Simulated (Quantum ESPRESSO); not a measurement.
# 1T-PdS2, 1 layer, stepped through biaxial strain, part 4 of 6

Wanted: a table for 1T-PdS2, 1 layer against biaxial strain, and what can be fitted to it.

Quantum ESPRESSO 7.5; plane-wave DFT, PBE, GBRV ultrasoft pseudopotentials.

So far. Step 3 (Relaxing the ions, -4 %): The relaxation lowers the energy by 29 meV an atom. Step 6 (Bands along a path, -4 %): Along this path the valence top lies at Γ and the conduction bottom between K and Γ.

## Step 7: Relaxing the ions, -3 %

Input file m1.relax.in:

```
&control
  prefix = 'm1.relax'
  outdir = './out'
  pseudo_dir = './pseudo'
  nstep = 40
  forc_conv_thr = 0.0003
  calculation = 'relax'
  tstress = .true.
/
&system
  ibrav = 0
  nat = 3
  ntyp = 2
  ecutwfc = 50
  ecutrho = 250
  occupations = 'smearing'
  smearing = 'fd'
  degauss = 0.002
/
&electrons
  conv_thr = 1e-09
  mixing_beta = 0.4
  electron_maxstep = 120
  mixing_mode = 'plain'
/
&ions
/
ATOMIC_SPECIES
  S   32.0600  s_pbe_v1.4.uspp.F.UPF
  Pd  106.4200  pd_pbe_v1.4.uspp.F.UPF
CELL_PARAMETERS angstrom
  3.44899199062000 0.00000000000000 0.00000000000000
  -1.72449599531000 2.98691468142000 0.00000000000000
  0.00000000000000 0.00000000000000 17.17826322300000
ATOMIC_POSITIONS crystal
  S   0.666666666700 0.333333333300 0.427535178500
  Pd  0.000000000000 0.000000000000 0.500000000000
  S   0.333333333300 0.666666666700 0.572464821500
K_POINTS automatic
  12 12 1 0 0 0
```

The run is started by

```console
> OMP_NUM_THREADS=1 mpirun -n 4 pw.x -nk 4 -in m1.relax.in > m1.relax.out
```

Output:

```text
[banner, memory and clock lines left out]
Program PWSCF v.7.5 starts
[...]
Message from routine setup:
[...]
number of electrons       =        28.00
     number of Kohn-Sham states=           18
     kinetic-energy cutoff     =      50.0000  Ry
     charge density cutoff     =     250.0000  Ry
[...]
number of k points=    19  Fermi-Dirac smearing, width (Ry)=  0.0020
[...]
Dense  grid:    79831 G-vectors     FFT dimensions: (  36,  36, 180)
[...]
negative rho (up, down):  7.884E-02 0.000E+00
     Starting wfcs are   20 randomized atomic wfcs
[...]
negative rho (up, down):  7.763E-02 0.000E+00
[...]
estimated scf accuracy    <       3.41072392 Ry
[...]
negative rho (up, down):  7.985E-02 0.000E+00
[...]
estimated scf accuracy    <       2.87140037 Ry
[...]
negative rho (up, down):  8.103E-02 0.000E+00
[...]
estimated scf accuracy    <       0.07130688 Ry
[...]
negative rho (up, down):  8.164E-02 0.000E+00
[...]
estimated scf accuracy    <       0.02693349 Ry
[...]
negative rho (up, down):  8.237E-02 0.000E+00
[...]
estimated scf accuracy    <       0.00618098 Ry
[...]
negative rho (up, down):  8.254E-02 0.000E+00
[...]
estimated scf accuracy    <       0.00039766 Ry
[...]
negative rho (up, down):  8.249E-02 0.000E+00
[...]
estimated scf accuracy    <       0.00004959 Ry
[...]
negative rho (up, down):  8.253E-02 0.000E+00
[...]
estimated scf accuracy    <       0.00002615 Ry
[...]
negative rho (up, down):  8.254E-02 0.000E+00
[...]
estimated scf accuracy    <       0.00000212 Ry
[...]
negative rho (up, down):  8.254E-02 0.000E+00
[...]
estimated scf accuracy    <       0.00000027 Ry
[...]
negative rho (up, down):  8.254E-02 0.000E+00
[...]
estimated scf accuracy    <          4.0E-09 Ry
[...]
negative rho (up, down):  8.253E-02 0.000E+00
[...]
estimated scf accuracy    <          5.2E-09 Ry
[...]
negative rho (up, down):  8.253E-02 0.000E+00
[...]
the Fermi energy is    -0.9254 ev
!    total energy              =    -246.92615234 Ry
     estimated scf accuracy    <          3.1E-10 Ry
     smearing contrib. (-TS)   =      -0.00000000 Ry
     internal energy E=F+TS    =    -246.92615234 Ry
[...]
one-electron contribution =   -1022.67896879 Ry
     hartree contribution      =     515.51889300 Ry
     xc contribution           =     -48.18843182 Ry
     ewald contribution        =     308.42235527 Ry
     convergence has been achieved in  13 iterations
     negative rho (up, down):  8.253E-02 0.000E+00
[...]
Total force =     0.041044     Total SCF correction =     0.000002
[...]
negative rho (up, down):  8.253E-02 0.000E+00
[...]
negative rho (up, down):  8.255E-02 0.000E+00
[...]
negative rho (up, down):  8.252E-02 0.000E+00
[...]
estimated scf accuracy    <       0.00003127 Ry
[...]
negative rho (up, down):  8.250E-02 0.000E+00
[...]
estimated scf accuracy    <       0.00002044 Ry
[...]
negative rho (up, down):  8.247E-02 0.000E+00
[...]
estimated scf accuracy    <       0.00000390 Ry
[...]
negative rho (up, down):  8.246E-02 0.000E+00
[...]
estimated scf accuracy    <       0.00000019 Ry
[...]
negative rho (up, down):  8.246E-02 0.000E+00
[...]
estimated scf accuracy    <       0.00000004 Ry
[...]
negative rho (up, down):  8.246E-02 0.000E+00
[...]
estimated scf accuracy    <          4.8E-09 Ry
[...]
negative rho (up, down):  8.246E-02 0.000E+00
[...]
estimated scf accuracy    <          1.1E-09 Ry
[...]
negative rho (up, down):  8.246E-02 0.000E+00
[...]
the Fermi energy is    -0.8996 ev
!    total energy              =    -246.92762326 Ry
     estimated scf accuracy    <          6.8E-11 Ry
     smearing contrib. (-TS)   =      -0.00000000 Ry
     internal energy E=F+TS    =    -246.92762326 Ry
[...]
one-electron contribution =   -1019.17565337 Ry
     hartree contribution      =     513.78992331 Ry
     xc contribution           =     -48.16964280 Ry
     ewald contribution        =     306.62774960 Ry
     convergence has been achieved in   8 iterations
     negative rho (up, down):  8.246E-02 0.000E+00
[...]
Total force =     0.030679     Total SCF correction =     0.000019
[...]
negative rho (up, down):  8.246E-02 0.000E+00
[...]
negative rho (up, down):  8.247E-02 0.000E+00
[...]
negative rho (up, down):  8.244E-02 0.000E+00
[...]
estimated scf accuracy    <       0.00003753 Ry
[...]
negative rho (up, down):  8.242E-02 0.000E+00
[...]
estimated scf accuracy    <       0.00002549 Ry
[...]
negative rho (up, down):  8.239E-02 0.000E+00
[...]
estimated scf accuracy    <       0.00000471 Ry
[...]
negative rho (up, down):  8.238E-02 0.000E+00
[...]
estimated scf accuracy    <       0.00000022 Ry
[...]
negative rho (up, down):  8.238E-02 0.000E+00
[...]
estimated scf accuracy    <       0.00000005 Ry
[...]
negative rho (up, down):  8.238E-02 0.000E+00
[...]
estimated scf accuracy    <          5.2E-09 Ry
[...]
negative rho (up, down):  8.238E-02 0.000E+00
[...]
estimated scf accuracy    <          1.7E-09 Ry
[...]
negative rho (up, down):  8.238E-02 0.000E+00
[...]
the Fermi energy is    -0.8778 ev
!    total energy              =    -246.92875708 Ry
     estimated scf accuracy    <          3.8E-11 Ry
     smearing contrib. (-TS)   =      -0.00000000 Ry
     internal energy E=F+TS    =    -246.92875708 Ry
[...]
one-electron contribution =   -1015.31180605 Ry
     hartree contribution      =     511.88272712 Ry
     xc contribution           =     -48.14927906 Ry
     ewald contribution        =     304.64960091 Ry
     convergence has been achieved in   8 iterations
     negative rho (up, down):  8.238E-02 0.000E+00
[...]
Total force =     0.019589     Total SCF correction =     0.000013
[...]
negative rho (up, down):  8.238E-02 0.000E+00
[...]
negative rho (up, down):  8.240E-02 0.000E+00
[...]
negative rho (up, down):  8.235E-02 0.000E+00
[...]
estimated scf accuracy    <       0.00008543 Ry
[...]
negative rho (up, down):  8.233E-02 0.000E+00
[...]
estimated scf accuracy    <       0.00006292 Ry
[...]
negative rho (up, down):  8.228E-02 0.000E+00
[...]
estimated scf accuracy    <       0.00001057 Ry
[...]
negative rho (up, down):  8.226E-02 0.000E+00
[...]
estimated scf accuracy    <       0.00000051 Ry
[...]
negative rho (up, down):  8.226E-02 0.000E+00
[...]
estimated scf accuracy    <       0.00000011 Ry
[...]
negative rho (up, down):  8.226E-02 0.000E+00
[...]
estimated scf accuracy    <       0.00000001 Ry
[...]
negative rho (up, down):  8.226E-02 0.000E+00
[...]
estimated scf accuracy    <          3.9E-09 Ry
[...]
negative rho (up, down):  8.226E-02 0.000E+00
[...]
estimated scf accuracy    <          1.9E-10 Ry
[...]
negative rho (up, down):  8.226E-02 0.000E+00
[...]
the Fermi energy is    -0.8978 ev
!    total energy              =    -246.92953636 Ry
     estimated scf accuracy    <          4.5E-11 Ry
     smearing contrib. (-TS)   =      -0.00000000 Ry
     internal energy E=F+TS    =    -246.92953636 Ry
[...]
one-electron contribution =   -1009.49744309 Ry
     hartree contribution      =     509.01219757 Ry
     xc contribution           =     -48.11935431 Ry
     ewald contribution        =     301.67506347 Ry
     convergence has been achieved in   9 iterations
     negative rho (up, down):  8.226E-02 0.000E+00
[...]
Total force =     0.003547     Total SCF correction =     0.000006
[...]
negative rho (up, down):  8.226E-02 0.000E+00
[...]
negative rho (up, down):  8.227E-02 0.000E+00
[...]
negative rho (up, down):  8.226E-02 0.000E+00
[...]
estimated scf accuracy    <       0.00000431 Ry
[...]
negative rho (up, down):  8.225E-02 0.000E+00
[...]
estimated scf accuracy    <       0.00000341 Ry
[...]
negative rho (up, down):  8.224E-02 0.000E+00
[...]
estimated scf accuracy    <       0.00000050 Ry
[...]
negative rho (up, down):  8.224E-02 0.000E+00
[...]
estimated scf accuracy    <       0.00000003 Ry
[...]
negative rho (up, down):  8.224E-02 0.000E+00
[...]
estimated scf accuracy    <          5.4E-09 Ry
[...]
negative rho (up, down):  8.224E-02 0.000E+00
[...]
estimated scf accuracy    <          5.0E-10 Ry
[...]
negative rho (up, down):  8.224E-02 0.000E+00
[...]
estimated scf accuracy    <          1.6E-10 Ry
[...]
negative rho (up, down):  8.224E-02 0.000E+00
[...]
the Fermi energy is    -0.8958 ev
!    total energy              =    -246.92956367 Ry
     estimated scf accuracy    <          9.4E-12 Ry
     smearing contrib. (-TS)   =      -0.00000000 Ry
     internal energy E=F+TS    =    -246.92956367 Ry
[...]
one-electron contribution =   -1008.20931007 Ry
     hartree contribution      =     508.37619137 Ry
     xc contribution           =     -48.11283997 Ry
     ewald contribution        =     301.01639501 Ry
     convergence has been achieved in   8 iterations
     negative rho (up, down):  8.224E-02 0.000E+00
[...]
Total force =     0.000107     Total SCF correction =     0.000002
[...]
negative rho (up, down):  8.224E-02 0.000E+00
[...]
```

Run time: 83 s. Hardware: 4 MPI ranks of Arm Neoverse V1, shared host; peak memory 0.61 GiB; 5.5 min of CPU time.

Relaxation path:

| step | energy less that of the first step (eV) | largest force (eV/Å) |
| --- | --- | --- |
| 1 | 0.0000 | 0.7462 |
| 2 | -0.0200 | 0.5578 |
| 3 | -0.0354 | 0.3561 |
| 4 | -0.0460 | 0.0645 |
| 5 | -0.0464 | 0.0019 |

The atoms that moved most (Å):

```
atom     dx     dy      dz  length
  S1  0.000  0.000  -0.063   0.063
  S3  0.000  0.000   0.063   0.063
```

Final coordinates:

```xyz
3
Lattice="3.4490 0.0000 0.0000 -1.7245 2.9869 0.0000 0.0000 0.0000 17.1783" Properties=species:S:1:pos:R:3
S     1.7245    0.9956    7.2811
Pd    0.0000    0.0000    8.5891
S     0.0000    1.9913    9.8971
```

The relaxation lowers the energy by 15 meV an atom.

Numbers from this step:

* free energy: -3359.6479 eV
* Fermi energy: -0.8958 eV

## Step 8: SCF with pw.x, -3 %

Input file m1.scf.in:

```
&control
  prefix = 'm1.scf'
  outdir = './out'
  pseudo_dir = './pseudo'
  calculation = 'scf'
  tprnfor = .true.
/
&system
  ibrav = 0
  nat = 3
  ntyp = 2
  ecutwfc = 40
  ecutrho = 200
  occupations = 'smearing'
  smearing = 'fd'
  degauss = 0.002
  nbnd = 18
/
&electrons
  conv_thr = 1e-09
  mixing_beta = 0.4
  electron_maxstep = 120
  mixing_mode = 'plain'
/
ATOMIC_SPECIES
  S   32.0600  s_pbe_v1.4.uspp.F.UPF
  Pd  106.4200  pd_pbe_v1.4.uspp.F.UPF
CELL_PARAMETERS angstrom
  3.44899199062000 0.00000000000000 0.00000000000000
  -1.72449599531000 2.98691468142000 0.00000000000000
  0.00000000000000 0.00000000000000 17.17826322300000
ATOMIC_POSITIONS crystal
  S   0.666666666700 0.333333333300 0.423856399700
  Pd  0.000000000000 0.000000000000 0.500000000000
  S   0.333333333300 0.666666666700 0.576143600300
K_POINTS automatic
  12 12 1 0 0 0
```

The run is started by

```console
> OMP_NUM_THREADS=1 mpirun -n 4 pw.x -nk 4 -in m1.scf.in > m1.scf.out
```

Output:

```text
[banner, memory and clock lines left out]
Program PWSCF v.7.5 starts
[...]
Message from routine setup:
[...]
number of electrons       =        28.00
     number of Kohn-Sham states=           18
     kinetic-energy cutoff     =      40.0000  Ry
     charge density cutoff     =     200.0000  Ry
[...]
number of k points=    19  Fermi-Dirac smearing, width (Ry)=  0.0020
[...]
Dense  grid:    57153 G-vectors     FFT dimensions: (  30,  30, 150)
[...]
negative rho (up, down):  7.949E-02 0.000E+00
     Starting wfcs are   20 randomized atomic wfcs
[...]
negative rho (up, down):  7.923E-02 0.000E+00
[...]
estimated scf accuracy    <       3.48796541 Ry
[...]
negative rho (up, down):  8.110E-02 0.000E+00
[...]
estimated scf accuracy    <       3.22810398 Ry
[...]
negative rho (up, down):  8.220E-02 0.000E+00
[...]
estimated scf accuracy    <       0.08100319 Ry
[...]
negative rho (up, down):  8.292E-02 0.000E+00
[...]
estimated scf accuracy    <       0.02770479 Ry
[...]
negative rho (up, down):  8.369E-02 0.000E+00
[...]
estimated scf accuracy    <       0.00714949 Ry
[...]
negative rho (up, down):  8.388E-02 0.000E+00
[...]
estimated scf accuracy    <       0.00022997 Ry
[...]
negative rho (up, down):  8.382E-02 0.000E+00
[...]
estimated scf accuracy    <       0.00003891 Ry
[...]
negative rho (up, down):  8.388E-02 0.000E+00
[...]
estimated scf accuracy    <       0.00004785 Ry
[...]
negative rho (up, down):  8.389E-02 0.000E+00
[...]
estimated scf accuracy    <       0.00000501 Ry
[...]
negative rho (up, down):  8.389E-02 0.000E+00
[...]
estimated scf accuracy    <       0.00000074 Ry
[...]
negative rho (up, down):  8.389E-02 0.000E+00
[...]
estimated scf accuracy    <       0.00000001 Ry
[...]
negative rho (up, down):  8.389E-02 0.000E+00
[...]
estimated scf accuracy    <          5.9E-09 Ry
[...]
negative rho (up, down):  8.389E-02 0.000E+00
[...]
the Fermi energy is    -0.8948 ev
!    total energy              =    -246.92889614 Ry
     estimated scf accuracy    <          4.4E-10 Ry
     smearing contrib. (-TS)   =      -0.00000000 Ry
     internal energy E=F+TS    =    -246.92889614 Ry
[...]
one-electron contribution =   -1008.20761751 Ry
     hartree contribution      =     508.37469968 Ry
     xc contribution           =     -48.11237327 Ry
     ewald contribution        =     301.01639496 Ry
     convergence has been achieved in  13 iterations
     negative rho (up, down):  8.389E-02 0.000E+00
[...]
Total force =     0.000275     Total SCF correction =     0.000005
[...]
```

It took 17 s on 4 MPI ranks; peak memory 0.34 GiB; 68 s of CPU time.

Numbers from this step:

- free energy: -3359.6388 eV
- Fermi energy: -0.8948 eV
- valence top, on the run's zero: -1.428 eV
- conduction bottom, on the run's zero: -0.3685 eV
- gap by band count: 1.060 eV

(Part 4 of 6 ends here.)

[Logs are printed without paths, hosts, clocks, repeated set-up lines and the standing remarks that a program may print on its own settings, such as how far it seeks lower states.]

[Hosts, paths, dates, database ids (printed as entryN), source tags and the programs' standing remarks are cut or masked in the printed files.]

[Maps of the electrostatic potential energy from the unnamed code leave out the sawtooth potential of an applied field or a dipole correction, so their vacuum need not be flat; planar profiles and work functions include it.]
